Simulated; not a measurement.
# Y on Co(0001): change of the work function, part 2 of 5

How does one ordered layer of Y (top site) change the work function of Co(0001), and what dipole does each adsorbate carry?

Plane-wave DFT, PBE, built-in PAW (the session's first sound run).

So far, work function, upper face (eV): step 2 (the clean slab) 4.93.

### Step 3. Adsorbate added

System of this step: Y/Co(0001). The cell holds 17 atoms: 16 Co and 1 Y. Cell: a = 5.020 Å, b = 5.020 Å, c = 27.347 Å, α = 90.0°, β = 90.0°, γ = 60.0°. Vacuum lies along c.

The clean slab as it ended is repeated in the plane and the adsorbate is set on one face; the cell's size fixes the coverage, and the k-mesh shrinks with it to keep the sampling density about even. Adsorbate and upper layers relax, since the dipole depends on the height.

input.yaml

```yaml
crystal:
  lattice:
    - [5.02, 0.0, 0.0]
    - [2.51, 4.347447527, 0.0]
    - [0.0, 0.0, 27.3465142397]
  atoms:
    - { symbol: Co, position: [0.3333333333, 0.3333333333, 0.3291095867], spin: 1.81 }
    - { symbol: Co, position: [0.0, 0.0, 0.4035472274], spin: 1.75 }
    - { symbol: Co, position: [0.3333333333, 0.3333333333, 0.4783861223], spin: 1.73 }
    - { symbol: Co, position: [0.0, 0.0, 0.549558679], spin: 1.78 }
    - { symbol: Co, position: [0.3333333333, 0.8333333333, 0.3291095867], spin: 1.81 }
    - { symbol: Co, position: [0.0, 0.5, 0.4035472274], spin: 1.75 }
    - { symbol: Co, position: [0.3333333333, 0.8333333333, 0.4783861223], spin: 1.73 }
    - { symbol: Co, position: [0.0, 0.5, 0.549558679], spin: 1.78 }
    - { symbol: Co, position: [0.8333333333, 0.3333333333, 0.3291095867], spin: 1.81 }
    - { symbol: Co, position: [0.5, 0.0, 0.4035472274], spin: 1.75 }
    - { symbol: Co, position: [0.8333333333, 0.3333333333, 0.4783861223], spin: 1.73 }
    - { symbol: Co, position: [0.5, 0.0, 0.549558679], spin: 1.78 }
    - { symbol: Co, position: [0.8333333333, 0.8333333333, 0.3291095867], spin: 1.81 }
    - { symbol: Co, position: [0.5, 0.5, 0.4035472274], spin: 1.75 }
    - { symbol: Co, position: [0.8333333333, 0.8333333333, 0.4783861223], spin: 1.73 }
    - { symbol: Co, position: [0.5, 0.5, 0.549558679], spin: 1.78 }
    - { symbol: "Y", position: [0.0, 0.0, 0.6708904133] }
magnetization:
  spin_polarized: true
kpoints:
  mp_grid: { grid: [7, 7, 1] }
hamiltonian:
  xc: pbe
scf:
  occupations: { method: fermi_dirac, width: 0.1 }
  convergence: { dr2_threshold: 1.0e-08 }
efield:
  axis: 3
  dipole_correction: true
  ramp_position: 0.97
  ramp_width: 0.06
relax:
  f_tol: 0.02
  max_steps: 60
  constraints: [{ sites: [0, 1, 4, 5, 8, 9, 12, 13] }]
output:
  bader: true
  dos: { projected: true, e_range: [-8, 4] }
  write_potential: true
  write_density: true
  volumetric_format: npy
  elf: true
```

Started as:

```sh
dft run input.yaml --threads 4 --pin off --max-ram 12288MiB --backend cpu --events-out ev --progress --plain --runs-dir out
```

Numbers of over 12 decimals in the logs are rounded to 6 here.

Output:

```text
[...]
Crystal: 17 atoms, lattice volume = 596.815 Å³
Basis set: ecut = 420 eV, 11749 PW (Γ), exchange–correlation on 72×72×384 points (8 copies of the dense FFT grid, shifted against one another)
Bands: 187, of which v1, the nominal top of the filled ones, is band 142 counted from 1 (141 counted from 0)
Symmetry: 6 space group operations
k-points: 8 of 49 (time reversal used)
[...]
Starting moments: Σ|m| = 28.28 μB on 16 of 17 sites
[...]
SCF iter   1: F=—  HF=-85856.879038 eV  |F-HF|=—  |Δ(HF+E_count)|=         —  Δρ=3.77e-2 (↑1.19e-2 ↓3.77e-2)  dr2=1.18e2  dr2_m=1.93e0  M=27.247 μB ∫|m|=28.324 μB  β_m=1.00  ethr=3.10e-3  p=0.000 e·Å  D=6.12e-6 V/Å  ΔV_dip=-0.00 eV  dr2_dipole=3.69e1  V_vac-E_F(+/−)=7.04/7.04 eV  ⟨swp⟩=8.2  Hψ=13924  notcnv=0  defer=187
[...]
SCF iter  24: F=-85860.034923 eV  HF=-85860.034923 eV  |F-HF|=1.41e-9  |Δ(HF+E_count)|=   1.41e-8  Δρ=4.12e-7 (↑2.99e-7 ↓4.12e-7)  dr2=3.06e-9  dr2_m=3.70e-10  M=26.269 μB ∫|m|=30.101 μB  ethr=1.76e-12  p=0.209 e·Å  D=6.35e-2 V/Å  ΔV_dip=-1.74 eV  dr2_dipole=2.42e-10  V_vac-E_F(+/−)=3.24/4.98 eV  ⟨swp⟩=13.4  Hψ=22400  notcnv=0
SCF 1 converged in 24 iterations: F = -85860.034923 eV  dr2 = 3.06e-9
[...]
relax step   1: F+E_penalty+E_count = -85860.03492346 eV  Δ(F+E_penalty+E_count) = +0.000e0 eV  max|allowed force component| = 1.820e0 eV/Å  Δτ_max = 0.0000 Å  (24 SCF iters, accepted)
[...]
SCF iter  16: F=-85860.440738 eV  HF=-85860.440738 eV  |F-HF|=3.19e-9  |Δ(HF+E_count)|=   4.12e-9  Δρ=4.90e-7 (↑1.72e-7 ↓4.90e-7)  dr2=3.03e-9  dr2_m=2.54e-10  M=26.218 μB ∫|m|=30.029 μB  ethr=1.96e-12  p=0.212 e·Å  D=6.42e-2 V/Å  ΔV_dip=-1.76 eV  dr2_dipole=1.02e-10  V_vac-E_F(+/−)=3.22/4.98 eV  ⟨swp⟩=11.4  Hψ=19367  notcnv=0
SCF 2 converged in 16 iterations: F = -85860.440738 eV  dr2 = 3.03e-9
[...]
relax step   2: F+E_penalty+E_count = -85860.44073804 eV  Δ(F+E_penalty+E_count) = -4.058e-1 eV  max|allowed force component| = 2.035e0 eV/Å  Δτ_max = 0.1980 Å  (16 SCF iters, accepted)
SCF iter   1: F=—  HF=-85860.930390 eV  |F-HF|=—  |Δ(HF+E_count)|=         —  Δρ=3.88e-3 (↑2.67e-3 ↓3.88e-3)  dr2=2.57e-1  dr2_m=4.57e-2  M=26.154 μB ∫|m|=29.968 μB  β_m=1.00  ethr=2.72e-4  p=0.212 e·Å  D=6.42e-2 V/Å  ΔV_dip=-1.76 eV  dr2_dipole=2.33e-2  V_vac-E_F(+/−)=3.24/4.99 eV  ⟨swp⟩=5.1  Hψ=7385  notcnv=0  defer=230
[...]
SCF iter  14: F=-85860.909785 eV  HF=-85860.909785 eV  |F-HF|=9.46e-10  |Δ(HF+E_count)|=   9.20e-9  Δρ=8.54e-7 (↑4.79e-7 ↓8.54e-7)  dr2=6.89e-9  dr2_m=8.46e-10  M=26.162 μB ∫|m|=29.935 μB  ethr=2.68e-12  p=0.217 e·Å  D=6.58e-2 V/Å  ΔV_dip=-1.80 eV  dr2_dipole=1.89e-10  V_vac-E_F(+/−)=3.18/4.98 eV  ⟨swp⟩=11.8  Hψ=20708  notcnv=0
SCF 3 converged in 14 iterations: F = -85860.909785 eV  dr2 = 6.89e-9
[...]
relax step   3: F+E_penalty+E_count = -85860.90978539 eV  Δ(F+E_penalty+E_count) = -4.690e-1 eV  max|allowed force component| = 2.166e0 eV/Å  Δτ_max = 0.1945 Å  (14 SCF iters, accepted)
[...]
relax step   4: F+E_penalty+E_count = -85861.33661017 eV  Δ(F+E_penalty+E_count) = -4.268e-1 eV  max|allowed force component| = 2.138e0 eV/Å  Δτ_max = 0.1949 Å  (15 SCF iters, accepted)
[...]
relax step   5: F+E_penalty+E_count = -85861.76109049 eV  Δ(F+E_penalty+E_count) = -4.245e-1 eV  max|allowed force component| = 1.683e0 eV/Å  Δτ_max = 0.1980 Å  (16 SCF iters, accepted)
[...]
relax step   6: F+E_penalty+E_count = -85862.03000472 eV  Δ(F+E_penalty+E_count) = -2.689e-1 eV  max|allowed force component| = 7.708e-1 eV/Å  Δτ_max = 0.1950 Å  (15 SCF iters, accepted)
[...]
relax step   7: F+E_penalty+E_count = -85862.17028306 eV  Δ(F+E_penalty+E_count) = -1.403e-1 eV  max|allowed force component| = 3.988e-1 eV/Å  Δτ_max = 0.1949 Å  (14 SCF iters, accepted)
[...]
relax step   8: F+E_penalty+E_count = -85862.19139580 eV  Δ(F+E_penalty+E_count) = -2.111e-2 eV  max|allowed force component| = 1.838e-1 eV/Å  Δτ_max = 0.0675 Å  (15 SCF iters, accepted)
SCF iter   1: F=—  HF=-85862.192915 eV  |F-HF|=—  |Δ(HF+E_count)|=         —  Δρ=7.22e-4 (↑7.22e-4 ↓5.73e-4)  dr2=9.12e-3  dr2_m=1.92e-3  M=25.422 μB ∫|m|=28.674 μB  β_m=1.00  ethr=1.05e-5  p=0.293 e·Å  D=8.88e-2 V/Å  ΔV_dip=-2.43 eV  dr2_dipole=2.80e-3  V_vac-E_F(+/−)=2.54/4.97 eV  ⟨swp⟩=2.2  Hψ=5984  notcnv=0  defer=207
[...]
SCF iter  13: F=-85862.192976 eV  HF=-85862.192976 eV  |F-HF|=2.62e-10  |Δ(HF+E_count)|=   8.80e-9  Δρ=2.42e-7 (↑1.21e-7 ↓2.42e-7)  dr2=9.43e-10  dr2_m=9.43e-11  M=25.420 μB ∫|m|=28.687 μB  ethr=1.64e-12  p=0.293 e·Å  D=8.89e-2 V/Å  ΔV_dip=-2.43 eV  dr2_dipole=3.78e-12  V_vac-E_F(+/−)=2.55/4.98 eV  ⟨swp⟩=9.2  Hψ=17048  notcnv=0
SCF 9 converged in 13 iterations: F = -85862.192976 eV  dr2 = 9.43e-10
[...]
relax step   9: F+E_penalty+E_count = -85862.19297567 eV  Δ(F+E_penalty+E_count) = -1.580e-3 eV  max|allowed force component| = 1.929e-2 eV/Å  Δτ_max = 0.0141 Å  (13 SCF iters, accepted)
NSCF: frozen V_eff on 8 k-points
[...]
SCF converged after 13 iterations
Magnetization: 25.4201 μB (154.2101 up, 128.7899 down)
Absolute magnetization: 28.6951 μB (∫|ρ↑−ρ↓|, with the PAW one-centre terms)
[...]
Per-site moments (μB) at R_I (Å): [(1.808706, 1.030734), (1.738238, 1.030734), (1.701361, 1.025518), (0.924024, 0.930079), (1.806516, 1.030734), (1.726584, 1.020667), (1.665184, 0.964583), (1.701427, 1.025518), (1.806516, 1.030734), (1.726584, 1.020667), (1.665184, 0.964583), (1.701427, 1.025518), (1.806516, 1.030734), (1.726584, 1.020667), (1.665184, 0.964583), (1.701427, 1.025518), (-0.092189, 0.930079)]
Free energy (F): -85862.192976 eV
[...]
Internal energy: -85861.552294 eV  (E = F + TS)
E sigma→0 (E₀):  -85861.872635 eV
Entropy (-TS):   -0.640682 eV (-37.687 meV/atom)
Fermi energy:    3.659364 eV
Dipole field:    D = 0.088894 V/Å  (p = 0.293190 e·Å, saw-weighted, corrected)
Work function:   Φ+ = 2.5479 eV   Φ− = 4.9788 eV
[...]
--- Forces (eV/Å), atoms counted from 1 ---
  atom   1  Co     0.00000000     0.00000000     0.44464068
  atom   2  Co    -0.00000000    -0.00000000    -0.43325139
  atom   3  Co    -0.00000000     0.00000000     0.00126660
  atom   4  Co     0.00000000    -0.00000000     0.01929026
  atom   5  Co    -0.00219896     0.00126957     0.46635695
  atom   6  Co     0.07728963    -0.04462319    -0.47833572
  atom   7  Co     0.00571128    -0.00329741    -0.00489897
  atom   8  Co     0.00191196    -0.00110387     0.01112384
  atom   9  Co     0.00000000    -0.00253914     0.46635695
  atom  10  Co    -0.00000000     0.08924638    -0.47833572
  atom  11  Co    -0.00000000     0.00659481    -0.00489897
  atom  12  Co     0.00000000     0.00220774     0.01112384
  atom  13  Co     0.00219896     0.00126957     0.46635695
  atom  14  Co    -0.07728963    -0.04462319    -0.47833572
  atom  15  Co    -0.00571128    -0.00329741    -0.00489897
  atom  16  Co    -0.00191196    -0.00110387     0.01112384
  atom  17  Y     -0.00000000     0.00000000    -0.01470369
  max |Σ_I F_I| component: 1.93e-5 eV/Å
--- Band table (eV; the first three rows and the last of 16) ---
  k-point 0 ↑: bands = [... 138 lower, 2.7599, 2.7599, 2.9202, 2.9210, 2.9210, 2.9938, 3.0058, 3.0058, ... 41 higher]
  k-point 1 ↑: bands = [... 138 lower, 2.7260, 2.7321, 2.7656, 2.7921, 2.8085, 2.8366, 2.8600, 2.9298, ... 41 higher]
  k-point 2 ↑: bands = [... 138 lower, 2.5489, 2.5678, 2.5884, 2.6169, 2.6442, 2.6737, 2.7284, 2.7425, ... 41 higher]
  k-point 7 ↓: bands = [... 138 lower, 4.2489, 4.2712, 4.3285, 4.3764, 4.4015, 4.4153, 4.4746, 4.5087, ... 41 higher]
--- Relaxed structure (9 steps of the walk, 9 accepted, 0 SCFs on fresh bases) ---
  F+E_penalty+E_count = -85862.19297567 eV   max|allowed force component| = 1.929e-2 eV/Å
  atoms:
    - { symbol: Co, position: [0.333333, 0.333333, 0.329110] }
    - { symbol: Co, position: [0, 0, 0.403547] }
    - { symbol: Co, position: [0.333333, 0.333333, 0.478816] }
    - { symbol: Co, position: [-3.686450815307358e-18, 0, 0.543463] }
    - { symbol: Co, position: [0.333333, 0.833333, 0.329110] }
    - { symbol: Co, position: [-8.326672684688674e-17, 0.500000, 0.403547] }
    - { symbol: Co, position: [0.340752, 0.829624, 0.477302] }
    - { symbol: Co, position: [0.000967336, 0.499516, 0.552796] }
    - { symbol: Co, position: [0.833333, 0.333333, 0.329110] }
    - { symbol: Co, position: [0.500000, 0, 0.403547] }
    - { symbol: Co, position: [0.829624, 0.340752, 0.477302] }
    - { symbol: Co, position: [0.499516, 0.000967336, 0.552796] }
    - { symbol: Co, position: [0.833333, 0.833333, 0.329110] }
    - { symbol: Co, position: [0.500000, 0.500000, 0.403547] }
    - { symbol: Co, position: [0.829624, 0.829624, 0.477302] }
    - { symbol: Co, position: [0.499516, 0.499516, 0.552796] }
    - { symbol: Y, position: [-2.720158789746994e-17, 0, 0.625914] }
--- Bader charges: 17 sites ---
  site symbol  charge [e]  shift [e]    m [muB]
     0     Co     -0.0217     0.0002     1.7355
     1     Co      0.0224     0.0002     1.6621
     2     Co      0.0395     0.0002     1.6341
     3     Co     -0.4418     0.0012     0.8190
     4     Co     -0.0202     0.0002     1.7326
     5     Co      0.0180     0.0002     1.6509
     6     Co      0.0057     0.0000     1.5977
     7     Co     -0.2435     0.0000     1.6233
     8     Co     -0.0203     0.0002     1.7326
     9     Co      0.0180     0.0002     1.6509
    10     Co      0.0057     0.0000     1.5977
    11     Co     -0.2435     0.0000     1.6233
    12     Co     -0.0202     0.0002     1.7326
    13     Co      0.0181     0.0002     1.6509
    14     Co      0.0057     0.0000     1.5977
    15     Co     -0.2435     0.0000     1.6233
    16      Y      1.1216     0.0013    -0.2441
  estimated error of the sums over rays = 2.9e-4 e
```

It took 19 min on 4 threads of Intel Xeon Platinum 8259CL at 2.50GHz (Skylake/Cascade Lake), shared host; peak memory 3.5 GiB.

The steps of the relaxation:

| step | energy less that of the first step (eV) | largest force component (eV/Å) |
| --- | --- | --- |
| 1 | 0.0000 | 1.8199 |
| 2 | -0.4058 | 2.0349 |
| 3 | -0.8749 | 2.1661 |
| 4 | -1.3017 | 2.1382 |
| 5 | -1.7262 | 1.6826 |
| 6 | -1.9951 | 0.7708 |
| 7 | -2.1354 | 0.3988 |
| 8 | -2.1565 | 0.1838 |
| 9 | -2.1581 | 0.0193 |

Forces are held to the 6 operations that the run works with; a distortion that breaks them can't arise in this run.

The atoms that moved most (Å):

| atom | dx | dy | dz | length |
| --- | --- | --- | --- | --- |
| Y17 | 0.000 | 0.000 | -1.230 | 1.230 |
| Co4 | 0.000 | 0.000 | -0.167 | 0.167 |
| Co16 | -0.004 | -0.002 | 0.089 | 0.089 |
| Co12 | 0.000 | 0.004 | 0.089 | 0.089 |
| Co8 | 0.004 | -0.002 | 0.089 | 0.089 |
| Co15 | -0.028 | -0.016 | -0.030 | 0.044 |
| Co11 | 0.000 | 0.032 | -0.030 | 0.044 |
| Co7 | 0.028 | -0.016 | -0.030 | 0.044 |

This step gave:

- energy at zero smearing: -85861.8726 eV
- total moment: 25.42 μB
- work function, upper face: 2.548 eV
- work function, lower face: 4.979 eV
- dipole along the normal: 0.2932 e·Å
- step between the vacuum levels: -2.431 eV

Running mean over 2.03561 Å of the planar mean; the ramp of the sawtooth is left out. Electron's electrostatic potential energy less the Fermi level against z:

| z (Å) | electron's electrostatic potential energy less the Fermi level (eV) |
| --- | --- |
| 3.5 | 4.98 |
| 4.0 | 4.98 |
| 4.5 | 4.98 |
| 5.0 | 4.97 |
| 5.5 | 4.96 |
| 6.0 | 4.92 |
| 6.5 | 4.76 |
| 7.0 | 4.19 |
| 7.5 | 1.90 |
| 8.0 | -3.46 |
| 8.5 | -8.56 |
| 9.0 | -10.3 |
| 9.5 | -10.5 |
| 10.0 | -10.5 |
| 10.5 | -10.5 |
| 11.0 | -10.6 |
| 11.5 | -10.6 |
| 12.0 | -10.6 |
| 12.5 | -10.6 |
| 13.0 | -10.6 |
| 13.5 | -10.9 |
| 14.0 | -11.0 |
| 14.5 | -10.7 |
| 15.0 | -10.5 |
| 15.5 | -9.81 |
| 16.0 | -7.14 |
| 16.5 | -4.16 |
| 17.0 | -3.25 |
| 17.5 | -2.94 |
| 18.0 | -1.59 |
| 18.5 | 0.279 |
| 19.0 | 1.58 |
| 19.5 | 2.14 |
| 20.0 | 2.37 |
| 20.5 | 2.47 |
| 21.0 | 2.52 |
| 21.5 | 2.54 |
| 22.0 | 2.54 |
| 22.5 | 2.55 |
| 23.0 | 2.55 |
| 23.5 | 2.55 |
| 24.0 | 2.55 |

The density of states has structure finer than the step of the table below, so its rows give means over 0.25 eV, whole bins alone (the curve runs from -8 to 1.98 eV). Peaks (eV: height): total -2.410: 58.7, -2.260: 53.3, -2.110: 53.2, -1.590: 54.1, -1.080: 55.2, -0.870: 62.7, -0.810: 58.5; up -3.550: 34.5, -2.980: 34.0, -2.380: 34.2, -2.050: 37.6, -1.620: 34.7, -1.080: 32.9, -0.870: 34.5; down -2.260: 31.2, -2.110: 34.2, -0.900: 37.2, -0.330: 31.5, 0.060: 31.6, 0.870: 28.2, 1.080: 41.8.

Density of states against energy, zero at the Fermi level; means over each step; values in states/eV a cell:

| energy (eV) | total | up | down |
| --- | --- | --- | --- |
| -7.75 | 0.877 | 0.444 | 0.433 |
| -7.50 | 0.950 | 0.482 | 0.468 |
| -7.25 | 1.17 | 0.617 | 0.557 |
| -7.00 | 2.10 | 1.07 | 1.03 |
| -6.75 | 2.10 | 1.12 | 0.975 |
| -6.50 | 2.05 | 1.12 | 0.923 |
| -6.25 | 2.85 | 1.56 | 1.29 |
| -6.00 | 1.36 | 0.556 | 0.800 |
| -5.75 | 2.31 | 1.61 | 0.702 |
| -5.50 | 5.44 | 3.02 | 2.41 |
| -5.25 | 3.60 | 1.75 | 1.85 |
| -5.00 | 6.75 | 5.42 | 1.34 |
| -4.75 | 9.71 | 8.23 | 1.48 |
| -4.50 | 15.4 | 11.2 | 4.19 |
| -4.25 | 18.0 | 15.5 | 2.49 |
| -4.00 | 15.8 | 9.88 | 5.88 |
| -3.75 | 20.3 | 15.7 | 4.58 |
| -3.50 | 29.4 | 22.1 | 7.29 |
| -3.25 | 20.8 | 10.9 | 9.92 |
| -3.00 | 29.5 | 19.7 | 9.81 |
| -2.75 | 31.7 | 20.1 | 11.6 |
| -2.50 | 38.3 | 28.2 | 10.0 |
| -2.25 | 42.3 | 24.0 | 18.3 |
| -2.00 | 32.4 | 21.5 | 10.9 |
| -1.75 | 26.1 | 16.3 | 9.77 |
| -1.50 | 39.6 | 22.7 | 16.9 |
| -1.25 | 41.0 | 22.6 | 18.5 |
| -1.00 | 48.0 | 24.6 | 23.3 |
| -0.75 | 44.1 | 22.2 | 21.9 |
| -0.50 | 23.8 | 6.07 | 17.7 |
| -0.25 | 18.5 | 3.57 | 15.0 |
| 0.00 | 19.1 | 3.01 | 16.1 |
| 0.25 | 20.5 | 4.56 | 16.0 |
| 0.50 | 19.0 | 2.51 | 16.5 |
| 0.75 | 24.9 | 4.11 | 20.8 |
| 1.00 | 34.3 | 4.17 | 30.1 |
| 1.25 | 17.0 | 3.85 | 13.2 |
| 1.50 | 11.6 | 4.45 | 7.17 |
| 1.75 | 8.52 | 3.07 | 5.45 |

Projected DOS per atom over height of the atomic layer and energy from the Fermi level. Layers: Co4 Co4 Co4 Co4 Y from below.

Values in states/eV, 22 rows by 5 columns, each cell a mean:
```
0.33 0.28 0.32 0.39 3.22
0.79 1.00 0.90 0.64 2.20
1.65 1.81 1.74 1.31 1.97
1.34 0.89 0.89 1.30 1.47
1.09 0.87 1.01 1.12 1.10
1.53 1.50 1.63 1.59 0.65
3.26 3.00 3.07 2.63 0.61
2.75 2.12 1.85 2.45 0.84
1.86 1.48 1.54 1.92 0.98
2.83 2.25 2.14 2.56 0.96
2.00 1.90 1.89 2.42 0.68
1.13 1.47 1.42 1.31 0.30
1.14 1.33 1.41 1.34 0.24
0.81 1.25 1.22 0.81 0.12
0.53 0.96 1.01 0.61 0.13
0.30 0.49 0.53 0.32 0.08
0.22 0.29 0.30 0.25 0.08
0.07 0.13 0.13 0.09 0.02
0.11 0.17 0.16 0.13 0.03
0.09 0.16 0.15 0.11 0.03
0.04 0.10 0.10 0.05 0.01
0.02 0.08 0.09 0.03 0.01
```
Columns: height of the atomic layer (Å) from 9 to 17.1; rows upwards: energy from the Fermi level (eV) from -7.96 to 1.95.

Projected DOS per atom, spin up over height of the atomic layer and energy from the Fermi level. Layers: Co4 Co4 Co4 Co4 Y from below.

Values in states/eV, 22 rows by 5 columns, each cell a mean:
```
0.08 0.06 0.07 0.10 1.46
0.15 0.14 0.10 0.12 1.31
0.11 0.12 0.16 0.13 1.17
0.14 0.11 0.12 0.18 0.72
0.16 0.19 0.21 0.19 0.47
0.34 0.40 0.57 0.54 0.23
1.34 1.85 1.80 1.31 0.29
1.66 1.17 1.05 1.36 0.41
1.44 0.98 1.00 1.24 0.33
1.96 1.34 1.35 1.72 0.33
1.64 1.31 1.23 1.57 0.38
0.71 0.78 0.74 0.80 0.20
0.93 0.92 0.96 1.03 0.14
0.63 0.95 0.88 0.60 0.05
0.38 0.77 0.80 0.44 0.07
0.21 0.41 0.44 0.23 0.05
0.13 0.16 0.18 0.15 0.04
0.04 0.07 0.06 0.04 0.01
0.06 0.09 0.09 0.07 0.02
0.05 0.08 0.08 0.06 0.01
0.02 0.05 0.05 0.02 0.01
0.01 0.04 0.05 0.01 0.00
```
Columns: height of the atomic layer (Å) from 9 to 17.1; rows upwards: energy from the Fermi level (eV) from -7.96 to 1.95.

Projected DOS per atom, spin down over height of the atomic layer and energy from the Fermi level. Layers: Co4 Co4 Co4 Co4 Y from below.

Ten even steps from '_' (0.00 states/eV) to '@' (1.92 states/eV), each cell a mean:
```
........@@
--====::==
%%%%%%**==
**==--++--
==--====--
**++++++::
@@++****..
++====++::
::::::----
========--
..----==..
::----::__
..::::..__
__......__
____..____
__________
__________
__________
__________
__________
__________
__________
```
Columns: height of the atomic layer (Å) from 9 to 17.1; rows upwards: energy from the Fermi level (eV) from -7.96 to 1.95.

Site moment by atom:

| atom | site moment (μB) |
| --- | --- |
| Co1 | 1.81 |
| Co2 | 1.74 |
| Co3 | 1.70 |
| Co4 | 0.92 |
| Co5 | 1.81 |
| Co6 | 1.73 |
| Co7 | 1.67 |
| Co8 | 1.70 |
| Co9 | 1.81 |
| Co10 | 1.73 |
| Co11 | 1.67 |
| Co12 | 1.70 |
| Co13 | 1.81 |
| Co14 | 1.73 |
| Co15 | 1.67 |
| Co16 | 1.70 |
| Y17 | -0.09 |

Spin density in the ca plane at fractional y = 0.000, with atoms of Co and Y within 0.2 Å of it.

Ten even steps from '0' (0.0 e/Å³) to '9' (5.3 e/Å³), each cell a mean:
```
00000001530000000012000000000000000000000000
00000000000000000000000000000000000000000000
00000000000000000000000000000000000000000000
00000000000000000000000000000000000000000000
00000000000000000000000000000000000000000000
00000001530000000014400000000000000000000000
00000002950000000018710000000000000000000000
00000000110000000001100000000000000000000000
00000000000000000000000000000000000000000000
00000000000000000000000000000000000000000000
00000000000000000000000000000000000000000000
00000000110000000001000000000000000000000000
00000002950000000035000000000000000000000000
```
Columns run along c (16.0 Å, from fractional 0.30 to 0.88 of the cell), rows up along a (5.0 Å). Atoms in or near the plane, at fractional coordinates: Co at (0.40, 0.00), Co at (0.54, 0.00), Co at (0.40, 0.50), Co at (0.55, 0.50), Y at (0.63, 0.00).

Valence density in the ca plane at fractional y = 0.000, with atoms of Co and Y within 0.2 Å of it. It is the smooth field of the valence electrons, not physical close to the nuclei.

Values in e/Å³, 7 rows by 16 columns, each cell a mean:
```
 0  0  3  8  0  0  6  5  1  2  0  0  0  0  0  0
 1  1  0  0  0  1  0  0  0  0  0  0  0  0  0  0
 0  0  2  4  0  0  1  4  0  0  0  0  0  0  0  0
 0  0  6 18  0  0  4 20  0  0  0  0  0  0  0  0
 0  1  1  1  0  1  1  1  0  0  0  0  0  0  0  0
 0  1  0  1  0  1  1  1  0  1  0  0  0  0  0  0
 0  0  5 14  0  0 10  9  2  3  0  0  0  0  0  0
```
Columns run along c (16.0 Å, from fractional 0.30 to 0.88 of the cell), rows up along a (5.0 Å). Atoms in or near the plane, at fractional coordinates: Co at (0.40, 0.00), Co at (0.54, 0.00), Co at (0.40, 0.50), Co at (0.55, 0.50), Y at (0.63, 0.00).

(Continued in part 3 of 5.)

[Logs are printed without paths, hosts, clocks, repeated set-up lines and the standing remarks that a program may print on its own settings, such as how far it seeks lower states.]

[Hosts, paths, dates, database ids (printed as entryN), source tags and the programs' standing remarks are cut or masked in the printed files.]

[Maps of the electrostatic potential energy from the program leave out the sawtooth potential of an applied field or a dipole correction, so their vacuum need not be flat; planar profiles and work functions include it.]

[The density of states shown here was stored with 400 of the rows of the run's finer table, so its peaks can read low, often by over a quarter, or be missed, and its means over a window can be off by a tenth or more.]
